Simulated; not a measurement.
# S on Mo(100): change of the work function

Wanted: Δφ(θ) for S/Mo(100), starting from the hollow site.

Main program and level: unnamed code; plane-wave DFT, PBE, built-in PAW.

## (1) Starting point

The cell holds 4 atoms: 4 Mo. Its edges and angles: a = 3.150 Å, b = 3.150 Å, c = 22.725 Å, α = 90.0°, β = 90.0°, γ = 90.0°. Vacuum lies along c.

## (2) The clean slab

The bare slab comes first, as the zero from which every change is counted. The two lowest layers are held at bulk places and the upper ones relax. The dipole correction removes the false field that a one-sided slab makes across the periodic vacuum, so each face gets a flat vacuum level of its own.

input.yaml reads:

```yaml
crystal:
  lattice:
    - [3.15, 0.0, 0.0]
    - [0.0, 3.15, 0.0]
    - [0.0, 0.0, 22.725]
  atoms:
    - { symbol: Mo, position: [0.5, 0.5, 0.396039604] }
    - { symbol: Mo, position: [0.0, 0.0, 0.4653465347] }
    - { symbol: Mo, position: [0.5, 0.5, 0.5346534653] }
    - { symbol: Mo, position: [0.0, 0.0, 0.603960396] }
kpoints:
  mp_grid: { grid: [12, 12, 1] }
hamiltonian:
  xc: pbe
scf:
  occupations: { method: fermi_dirac, width: 0.1 }
  convergence: { dr2_threshold: 1.0e-08 }
efield:
  axis: 3
  dipole_correction: true
  ramp_position: 0.97
  ramp_width: 0.06
relax:
  f_tol: 0.02
  max_steps: 60
  constraints: [{ sites: [0, 1] }]
output:
  write_potential: true
  write_density: true
  volumetric_format: npy
```

Started as:

```bash
> dft run input.yaml --threads 4 --pin off --max-ram 16384MiB --backend cpu --events-out ev --progress --plain --runs-dir out
```

Numbers of over 12 decimals in the logs are rounded to 6 here.

Output:

```text
Engine: dft, aarch64-unknown-linux-gnu
Pseudopotentials: kind: paw
Pseudopotential: Mo, paw, valence charge 14, recommended cutoff 420 eV (normal), Mo.paw
Functional definition: PBE
  parameter kappa = 0.804
  parameter beta = 0.066725
  exchange = pbe_x(kappa = kappa, mu = beta*pi^2/3)
  correlation = pbe_c(beta = beta)
Crystal: 4 atoms, lattice volume = 225.489 Å³
Basis set: ecut = 420 eV, 4451 PW (Γ), exchange–correlation on 48×48×320 points (8 copies of the dense FFT grid, shifted against one another)
Bands: 34, of which v1, the nominal top of the filled ones, is band 28 counted from 1 (27 counted from 0)
Symmetry: 8 space group operations
k-points: 28 of 144
Non-local potential: Mo, projectors of the file, l = 0: 3, l = 1: 2, l = 2: 2, l = 3: 1
PAW form: soft (Blöchl's): semilocal exchange-correlation on the pseudo side does not see the compensation charge
PAW one-centre angular grid: Mo, 590 points (default); XC on 64 Gauss nodes
Initial density: superposition of atomic densities (neutral atoms: chi_scale 0, normalization atom), corrected by the library's trained network
Initial wavefunctions: pseudopotential atomic-orbital guess
Functional: x = pbe(κ = 0.804, μ = 0.219515), c = pbe(β = 0.066725)
SCF iter   1: F=—  HF=-19819.857183 eV  |F-HF|=—  |Δ(HF+E_count)|=         —  Δρ=6.46e-3  dr2=1.68e-1  ethr=1.77e-3  p=0.000 e·Å  D=5.31e-14 V/Å  ΔV_dip=-0.00 eV  dr2_dipole=4.23e-8  V_vac-E_F(+/−)=4.13/4.13 eV  ⟨swp⟩=7.9  Hψ=4534  notcnv=0
efield: sawtooth ramp at fractional position 0.9700 (set: `efield.ramp_position`, or a place that a band, a saddle search or an elastic batch's reference lends), width 0.0600; the density the first Hamiltonian is built on has a dipole p = 0.000 e·Å; the dipole correction subtracts the counter field D = 5.31e-14 V/Å, which shifts the + side's vacuum level by -0.00 eV against the − side's; the planar-averaged density in the ramp window peaks in size at 6.3e-6 e/Å³
preconditioner: auto → LDOS  [metal: Δε(μ)=0.004 eV  Ē_g=3.404 eV  σ=0.100 eV  W_gap=0.01  n_scr=42 (ndim 8)  ℏωp=12.1 eV  f_vac=0.620  D(μ)=5.04/eV (n_scr^D=18)  β→1.0]
SCF iter   2: F=—  HF=-19819.835507 eV  |F-HF|=—  |Δ(HF+E_count)|=   2.17e-2  Δρ=3.81e-3  dr2=6.65e-2  ethr=2.99e-4  p=-0.000 e·Å  D=-4.00e-6 V/Å  ΔV_dip=0.00 eV  dr2_dipole=5.03e-8  V_vac-E_F(+/−)=3.88/3.88 eV  ⟨swp⟩=2.1  Hψ=1706  notcnv=0
SCF iter   3: F=—  HF=-19819.832402 eV  |F-HF|=—  |Δ(HF+E_count)|=   3.10e-3  Δρ=9.68e-4  dr2=4.70e-3  ethr=1.19e-4  p=0.000 e·Å  D=4.44e-7 V/Å  ΔV_dip=-0.00 eV  dr2_dipole=8.26e-9  V_vac-E_F(+/−)=3.92/3.92 eV  ⟨swp⟩=2.0  Hψ=1362  notcnv=0
SCF iter   4: F=—  HF=-19819.832390 eV  |F-HF|=—  |Δ(HF+E_count)|=   1.28e-5  Δρ=2.83e-4  dr2=4.47e-4  ethr=8.39e-6  p=0.000 e·Å  D=1.14e-6 V/Å  ΔV_dip=-0.00 eV  dr2_dipole=1.89e-12  V_vac-E_F(+/−)=3.88/3.88 eV  ⟨swp⟩=2.2  Hψ=1282  notcnv=0
SCF iter   5: F=—  HF=-19819.832356 eV  |F-HF|=—  |Δ(HF+E_count)|=   3.39e-5  Δρ=7.75e-5  dr2=1.80e-5  ethr=7.98e-7  p=0.000 e·Å  D=1.07e-6 V/Å  ΔV_dip=-0.00 eV  dr2_dipole=2.30e-11  V_vac-E_F(+/−)=3.87/3.87 eV  ⟨swp⟩=2.6  Hψ=1580  notcnv=0
SCF iter   6: F=—  HF=-19819.832363 eV  |F-HF|=—  |Δ(HF+E_count)|=   7.48e-6  Δρ=2.58e-5  dr2=3.87e-6  ethr=3.22e-8  p=0.000 e·Å  D=6.49e-7 V/Å  ΔV_dip=-0.00 eV  dr2_dipole=3.10e-11  V_vac-E_F(+/−)=3.87/3.87 eV  ⟨swp⟩=2.8  Hψ=1817  notcnv=0
SCF iter   7: F=—  HF=-19819.832426 eV  |F-HF|=—  |Δ(HF+E_count)|=   6.27e-5  Δρ=7.78e-6  dr2=1.65e-7  ethr=6.91e-9  p=0.000 e·Å  D=3.86e-7 V/Å  ΔV_dip=-0.00 eV  dr2_dipole=2.72e-12  V_vac-E_F(+/−)=3.87/3.87 eV  ⟨swp⟩=2.1  Hψ=1328  notcnv=0
SCF iter   8: F=—  HF=-19819.832426 eV  |F-HF|=—  |Δ(HF+E_count)|=   2.54e-7  Δρ=2.79e-6  dr2=1.63e-8  ethr=2.94e-10  p=0.000 e·Å  D=2.09e-7 V/Å  ΔV_dip=-0.00 eV  dr2_dipole=4.63e-13  V_vac-E_F(+/−)=3.87/3.87 eV  ⟨swp⟩=2.8  Hψ=1941  notcnv=0
SCF iter   9: F=-19819.832426 eV  HF=-19819.832426 eV  |F-HF|=1.78e-9  |Δ(HF+E_count)|=   7.14e-8  Δρ=7.77e-7  dr2=2.00e-9  ethr=1.79e-11  p=0.000 e·Å  D=7.87e-8 V/Å  ΔV_dip=-0.00 eV  dr2_dipole=1.30e-14  V_vac-E_F(+/−)=3.87/3.87 eV  ⟨swp⟩=10.3  Hψ=6762  notcnv=0
SCF 1 converged in 9 iterations: F = -19819.832426 eV  dr2 = 2.00e-9
  greatest PAW one-centre occupation: 0.998 electrons in one spin orbital (limit 2), on the Mo atom at site 3 (counted from 0), in its partial waves of l = 0
relax step   1: F+E_penalty+E_count = -19819.83242618 eV  Δ(F+E_penalty+E_count) = +0.000e0 eV  max|allowed force component| = 1.563e0 eV/Å  Δτ_max = 0.0000 Å  (9 SCF iters, accepted)
Initial density: handed on by an earlier stage of this run
Initial wavefunctions: those handed on with the density
iter 1 solved again at ethr=1.37e-3 eV; its pass at ethr=3.10e-3 eV (dr2=7.67e-1 eV) is discarded
SCF iter   1: F=—  HF=-19819.972387 eV  |F-HF|=—  |Δ(HF+E_count)|=         —  Δρ=1.17e-2  dr2=8.97e-1  ethr=1.37e-3  p=0.000 e·Å  D=2.00e-6 V/Å  ΔV_dip=-0.00 eV  dr2_dipole=1.48e-1  V_vac-E_F(+/−)=3.95/3.95 eV  ⟨swp⟩=1.7  Hψ=3994  notcnv=0
efield: sawtooth ramp at fractional position 0.9700 (set: `efield.ramp_position`, or a place that a band, a saddle search or an elastic batch's reference lends), width 0.0600; the density the first Hamiltonian is built on has a dipole p = 0.000 e·Å; the dipole correction subtracts the counter field D = 2.00e-6 V/Å, which shifts the + side's vacuum level by -0.00 eV against the − side's; the planar-averaged density in the ramp window peaks in size at 3.6e-6 e/Å³
preconditioner: auto → LDOS  [metal: Δε(μ)=0.032 eV  Ē_g=3.589 eV  σ=0.100 eV  W_gap=0.08  n_scr=42 (ndim 8)  ℏωp=12.1 eV  f_vac=0.627  D(μ)=4.75/eV (n_scr^D=14)  β→1.0]
SCF iter   2: F=—  HF=-19819.959709 eV  |F-HF|=—  |Δ(HF+E_count)|=   1.27e-2  Δρ=6.99e-3  dr2=2.69e-1  ethr=1.37e-3  p=0.002 e·Å  D=1.33e-3 V/Å  ΔV_dip=-0.03 eV  dr2_dipole=5.55e-5  V_vac-E_F(+/−)=3.83/3.86 eV  ⟨swp⟩=2.6  Hψ=1633  notcnv=0
SCF iter   3: F=—  HF=-19819.938875 eV  |F-HF|=—  |Δ(HF+E_count)|=   2.08e-2  Δρ=3.48e-3  dr2=6.96e-2  ethr=4.81e-4  p=-0.001 e·Å  D=-5.15e-4 V/Å  ΔV_dip=0.01 eV  dr2_dipole=7.95e-4  V_vac-E_F(+/−)=3.89/3.88 eV  ⟨swp⟩=2.3  Hψ=1716  notcnv=0
SCF iter   4: F=—  HF=-19819.932358 eV  |F-HF|=—  |Δ(HF+E_count)|=   6.52e-3  Δρ=5.12e-4  dr2=1.23e-3  ethr=1.24e-4  p=-0.001 e·Å  D=-4.45e-4 V/Å  ΔV_dip=0.01 eV  dr2_dipole=5.08e-6  V_vac-E_F(+/−)=3.88/3.87 eV  ⟨swp⟩=2.0  Hψ=1281  notcnv=0
SCF iter   5: F=—  HF=-19819.932189 eV  |F-HF|=—  |Δ(HF+E_count)|=   1.69e-4  Δρ=2.46e-4  dr2=3.81e-4  ethr=2.19e-6  p=-0.000 e·Å  D=-3.42e-4 V/Å  ΔV_dip=0.01 eV  dr2_dipole=1.77e-5  V_vac-E_F(+/−)=3.88/3.87 eV  ⟨swp⟩=2.1  Hψ=1355  notcnv=0
[...]
SCF iter   4: F=—  HF=-19819.995783 eV  |F-HF|=—  |Δ(HF+E_count)|=   8.35e-4  Δρ=1.70e-4  dr2=7.94e-5  ethr=1.71e-5  p=0.002 e·Å  D=1.50e-3 V/Å  ΔV_dip=-0.03 eV  dr2_dipole=3.57e-8  V_vac-E_F(+/−)=3.83/3.87 eV  ⟨swp⟩=2.1  Hψ=1234  notcnv=0
SCF iter   5: F=—  HF=-19819.995790 eV  |F-HF|=—  |Δ(HF+E_count)|=   7.81e-6  Δρ=6.33e-5  dr2=2.25e-5  ethr=1.42e-7  p=0.002 e·Å  D=1.35e-3 V/Å  ΔV_dip=-0.03 eV  dr2_dipole=2.56e-6  V_vac-E_F(+/−)=3.83/3.86 eV  ⟨swp⟩=2.6  Hψ=1573  notcnv=0
SCF iter   6: F=—  HF=-19819.995792 eV  |F-HF|=—  |Δ(HF+E_count)|=   1.58e-6  Δρ=2.10e-5  dr2=1.94e-6  ethr=4.01e-8  p=0.002 e·Å  D=1.32e-3 V/Å  ΔV_dip=-0.03 eV  dr2_dipole=1.27e-7  V_vac-E_F(+/−)=3.83/3.86 eV  ⟨swp⟩=2.1  Hψ=1228  notcnv=0
SCF iter   7: F=—  HF=-19819.995852 eV  |F-HF|=—  |Δ(HF+E_count)|=   6.03e-5  Δρ=5.32e-6  dr2=1.22e-7  ethr=3.46e-9  p=0.002 e·Å  D=1.32e-3 V/Å  ΔV_dip=-0.03 eV  dr2_dipole=4.36e-9  V_vac-E_F(+/−)=3.83/3.86 eV  ⟨swp⟩=2.4  Hψ=1589  notcnv=0
SCF iter   8: F=—  HF=-19819.995852 eV  |F-HF|=—  |Δ(HF+E_count)|=   1.00e-7  Δρ=1.60e-6  dr2=1.75e-8  ethr=2.18e-10  p=0.002 e·Å  D=1.31e-3 V/Å  ΔV_dip=-0.03 eV  dr2_dipole=3.63e-9  V_vac-E_F(+/−)=3.83/3.86 eV  ⟨swp⟩=2.8  Hψ=1764  notcnv=0
SCF iter   9: F=-19819.995852 eV  HF=-19819.995852 eV  |F-HF|=9.71e-10  |Δ(HF+E_count)|=   8.04e-9  Δρ=5.20e-7  dr2=1.68e-9  ethr=1.79e-11  p=0.002 e·Å  D=1.32e-3 V/Å  ΔV_dip=-0.03 eV  dr2_dipole=8.97e-13  V_vac-E_F(+/−)=3.83/3.86 eV  ⟨swp⟩=9.5  Hψ=6427  notcnv=0
SCF 3 converged in 9 iterations: F = -19819.995852 eV  dr2 = 1.68e-9
relax step   3: F+E_penalty+E_count = -19819.99585247 eV  Δ(F+E_penalty+E_count) = -6.360e-2 eV  max|allowed force component| = 3.074e-2 eV/Å  Δτ_max = 0.0603 Å  (9 SCF iters, accepted)
SCF iter   1: F=—  HF=-19819.996165 eV  |F-HF|=—  |Δ(HF+E_count)|=         —  Δρ=8.57e-4  dr2=8.98e-3  ethr=9.06e-5  p=0.002 e·Å  D=1.32e-3 V/Å  ΔV_dip=-0.03 eV  dr2_dipole=1.81e-3  V_vac-E_F(+/−)=3.83/3.86 eV  ⟨swp⟩=1.9  Hψ=1536  notcnv=0
efield: sawtooth ramp at fractional position 0.9700 (set: `efield.ramp_position`, or a place that a band, a saddle search or an elastic batch's reference lends), width 0.0600; the density the first Hamiltonian is built on has a dipole p = 0.002 e·Å; the dipole correction subtracts the counter field D = 1.32e-3 V/Å, which shifts the + side's vacuum level by -0.03 eV against the − side's; the planar-averaged density in the ramp window peaks in size at 1.1e-6 e/Å³
preconditioner: auto → LDOS  [metal: Δε(μ)=0.033 eV  Ē_g=3.506 eV  σ=0.100 eV  W_gap=0.08  n_scr=42 (ndim 8)  ℏωp=12.1 eV  f_vac=0.625  D(μ)=4.83/eV (n_scr^D=14)  β→1.0]
SCF iter   2: F=—  HF=-19819.996021 eV  |F-HF|=—  |Δ(HF+E_count)|=   1.44e-4  Δρ=5.39e-4  dr2=2.47e-3  ethr=1.60e-5  p=0.001 e·Å  D=1.04e-3 V/Å  ΔV_dip=-0.02 eV  dr2_dipole=2.34e-5  V_vac-E_F(+/−)=3.84/3.86 eV  ⟨swp⟩=1.2  Hψ=1182  notcnv=0
SCF iter   3: F=—  HF=-19819.995899 eV  |F-HF|=—  |Δ(HF+E_count)|=   1.22e-4  Δρ=2.39e-4  dr2=4.91e-4  ethr=4.40e-6  p=0.002 e·Å  D=1.20e-3 V/Å  ΔV_dip=-0.03 eV  dr2_dipole=2.95e-5  V_vac-E_F(+/−)=3.83/3.86 eV  ⟨swp⟩=2.0  Hψ=1265  notcnv=0
SCF iter   4: F=—  HF=-19819.995857 eV  |F-HF|=—  |Δ(HF+E_count)|=   4.24e-5  Δρ=3.09e-5  dr2=3.13e-6  ethr=8.78e-7  p=0.002 e·Å  D=1.22e-3 V/Å  ΔV_dip=-0.03 eV  dr2_dipole=6.45e-9  V_vac-E_F(+/−)=3.83/3.86 eV  ⟨swp⟩=2.3  Hψ=1244  notcnv=0
SCF iter   5: F=—  HF=-19819.995925 eV  |F-HF|=—  |Δ(HF+E_count)|=   6.88e-5  Δρ=1.41e-5  dr2=1.17e-6  ethr=5.58e-9  p=0.002 e·Å  D=1.24e-3 V/Å  ΔV_dip=-0.03 eV  dr2_dipole=4.04e-8  V_vac-E_F(+/−)=3.83/3.86 eV  ⟨swp⟩=3.4  Hψ=1792  notcnv=0
SCF iter   6: F=—  HF=-19819.995926 eV  |F-HF|=—  |Δ(HF+E_count)|=   2.80e-7  Δρ=5.13e-6  dr2=1.86e-7  ethr=2.09e-9  p=0.002 e·Å  D=1.28e-3 V/Å  ΔV_dip=-0.03 eV  dr2_dipole=5.71e-10  V_vac-E_F(+/−)=3.83/3.86 eV  ⟨swp⟩=2.1  Hψ=1172  notcnv=0
SCF iter   7: F=—  HF=-19819.995926 eV  |F-HF|=—  |Δ(HF+E_count)|=   5.30e-8  Δρ=1.57e-6  dr2=1.27e-8  ethr=3.32e-10  p=0.002 e·Å  D=1.30e-3 V/Å  ΔV_dip=-0.03 eV  dr2_dipole=2.23e-9  V_vac-E_F(+/−)=3.83/3.86 eV  ⟨swp⟩=2.1  Hψ=1377  notcnv=0
SCF iter   8: F=-19819.995926 eV  HF=-19819.995926 eV  |F-HF|=1.34e-9  |Δ(HF+E_count)|=   1.53e-8  Δρ=7.40e-7  dr2=3.55e-9  ethr=1.79e-11  p=0.002 e·Å  D=1.31e-3 V/Å  ΔV_dip=-0.03 eV  dr2_dipole=4.23e-10  V_vac-E_F(+/−)=3.83/3.86 eV  ⟨swp⟩=9.5  Hψ=6468  notcnv=0
SCF 4 converged in 8 iterations: F = -19819.995926 eV  dr2 = 3.55e-9
relax step   4: F+E_penalty+E_count = -19819.99592565 eV  Δ(F+E_penalty+E_count) = -7.318e-5 eV  max|allowed force component| = 1.546e-2 eV/Å  Δτ_max = 0.0082 Å  (8 SCF iters, accepted)
NSCF: frozen V_eff on 28 k-points
the band table was solved once a step of the walk had ended and its energy, with any forces and stress, was formed, with the checks that follow a solve (4367 applications of the Hamiltonian). They found nothing against the state; the energy, forces and stress were not computed again (output.eigenvalues in the input reference)
WARN: The output density's exchange-correlation potential varies sharply where the density is thin. Do not read a vacuum level from v_tot or v_xc, or from such a field of the output density. On a cell that repeats whose density bears no net charge and no dipole along the vacuum's axis use v_es (v_loc + v_h of the components); under efield.dipole_correction with no amplitude use v_es + v_field, which holds any externa [...]
SCF converged after 8 iterations
Free energy (F): -19819.995926 eV
Harris-Foulkes:  -19819.995926 eV  (|F-HF|=1.34e-9)
Internal energy: -19819.831584 eV  (E = F + TS)
E sigma→0 (E₀):  -19819.913755 eV
Entropy (-TS):   -0.164342 eV (-41.086 meV/atom)
Fermi energy:    3.091665 eV
Dipole field:    D = 0.001336 V/Å  (p = 0.001665 e·Å, saw-weighted, corrected)
Work function:   Φ+ = 3.8304 eV   Φ− = 3.8607 eV
Levels:          The Fermi level and band energies are counted from a zero that moves with the ramp; work functions are not
--- Per-component energies (eV) ---
  E_band       = -1200.370314
  E_kinetic    = 1757.431237
  E_local      = -61048.384503  (includes V_loc(G=0)·N_el)
  E_nonlocal   = 576.034451
  E_hartree    = 29500.156884
  E_xc         = -728.348904
  E_vxc        = -908.366798  (∫ρ·V_xc dr)
  E_paw        = -12806.173053  (= ΣΔE_a)
  E_vpaw       = -577.392229  (= ΣTr[D̂ρ^β])
  E_aug_tail   = 0.000173  (compensation charges beyond the density's cutoff)
  E_efield     = 0.000001  (sawtooth field / dipole correction)
  E_vefield    = 0.001109  (∫n·V_field dr)
  E_ewald      = 22929.452132
  E_smearing   = -0.164342  (= −TS)
  E_closure    = -0.000000  (closes the sum)
  Σ components = -19819.995926   (vs F -19819.995926, Δ=0.00e0)
--- Forces (eV/Å), atoms counted from 1 ---
  atom   1  Mo     0.00000000     0.00000000     1.65152032
  atom   2  Mo    -0.00000000    -0.00000000    -1.62582730
  atom   3  Mo    -0.00000000     0.00000000    -0.01546452
  atom   4  Mo    -0.00000000    -0.00000000    -0.01025982
  max |Σ_I F_I| component: 3.13e-5 eV/Å
--- Band table (eV; the first three rows and the last of 28) ---
  k-point 0: bands = [... 24 lower, 2.2590, 2.3854, 2.7744, 2.7744, 2.9609, 3.1738, 3.5683, 4.0581, ... 2 higher]
  k-point 1: bands = [... 24 lower, 2.1366, 2.5640, 2.6745, 2.8675, 3.0661, 3.2840, 3.3118, 4.2016, ... 2 higher]
  k-point 2: bands = [... 24 lower, 1.7856, 2.4339, 2.6427, 2.8755, 3.0846, 3.3152, 3.7837, 4.2707, ... 2 higher]
  k-point 27: bands = [... 24 lower, 2.0985, 2.0985, 4.6522, 4.7294, 4.7294, 4.7682, 5.2975, 5.5297, ... 2 higher]
--- Relaxed structure (4 steps of the walk, 4 accepted, 0 SCFs on fresh bases) ---
  F+E_penalty+E_count = -19819.99592565 eV   max|allowed force component| = 1.546e-2 eV/Å
  atoms:
    - { symbol: Mo, position: [0.500000, 0.500000, 0.396039604] }
    - { symbol: Mo, position: [0.0, 0.0, 0.4653465347] }
    - { symbol: Mo, position: [0.500000, 0.500000, 0.537601] }
    - { symbol: Mo, position: [-7.781659398498363e-18, 0, 0.598409] }
```

The job ended after 19 s (4 threads of Arm Neoverse V1, shared host; peak memory 0.56 GiB).

Step by step:

| step | energy less that of the first step (eV) | largest force component (eV/Å) |
| --- | --- | --- |
| 1 | 0.0000 | 1.5631 |
| 2 | -0.0998 | 1.2124 |
| 3 | -0.1634 | 0.0307 |
| 4 | -0.1635 | 0.0155 |

The run keeps the 8 symmetry operations that it works with, so distortions that break them were not tested.

The atoms that moved most (Å):

| atom | dx | dy | dz | length |
| --- | --- | --- | --- | --- |
| Mo4 | 0.000 | 0.000 | -0.126 | 0.126 |
| Mo3 | 0.000 | 0.000 | 0.067 | 0.067 |

The relaxed structure:

```xyz
4
Lattice="3.1500 0.0000 0.0000 0.0000 3.1500 0.0000 0.0000 0.0000 22.7250" Properties=species:S:1:pos:R:3
Mo    1.5750    1.5750    9.0000
Mo    0.0000    0.0000   10.5750
Mo    1.5750    1.5750   12.2170
Mo    0.0000    0.0000   13.5988
```

Numbers from this step:

```
energy at zero smearing        : -19819.9138 eV
work function, upper face      : 3.830 eV
work function, lower face      : 3.861 eV
dipole along the normal        : 0.001665 e·Å
step between the vacuum levels : -0.03036 eV
```

Running mean over 1.575 Å of the planar mean; the ramp of the sawtooth is left out. Electron's electrostatic potential energy less the Fermi level against z:

| z (Å) | electron's electrostatic potential energy less the Fermi level (eV) |
| --- | --- |
| 3 | 3.86 |
| 4 | 3.86 |
| 5 | 3.85 |
| 6 | 3.78 |
| 7 | 3.14 |
| 8 | -2.54 |
| 9 | -11.4 |
| 10 | -12.3 |
| 11 | -12.1 |
| 12 | -12.7 |
| 13 | -14.4 |
| 14 | -9.24 |
| 15 | 1.07 |
| 16 | 3.54 |
| 17 | 3.80 |
| 18 | 3.83 |
| 19 | 3.83 |

The relaxation took 4 steps and lowered the energy by 0.16 eV; the largest force on the free atoms ends at 0.015 eV/Å.

The work function of the upper face is 3.83 eV.

[end of part 1 of 4]

[Logs are printed without paths, hosts, clocks, repeated set-up lines and the standing remarks that a program may print on its own settings, such as how far it seeks lower states.]

[Hosts, paths, dates, database ids (printed as entryN), source tags and the programs' standing remarks are cut or masked in the printed files.]

[Maps of the electrostatic potential energy from the program leave out the sawtooth potential of an applied field or a dipole correction, so their vacuum need not be flat; planar profiles and work functions include it.]
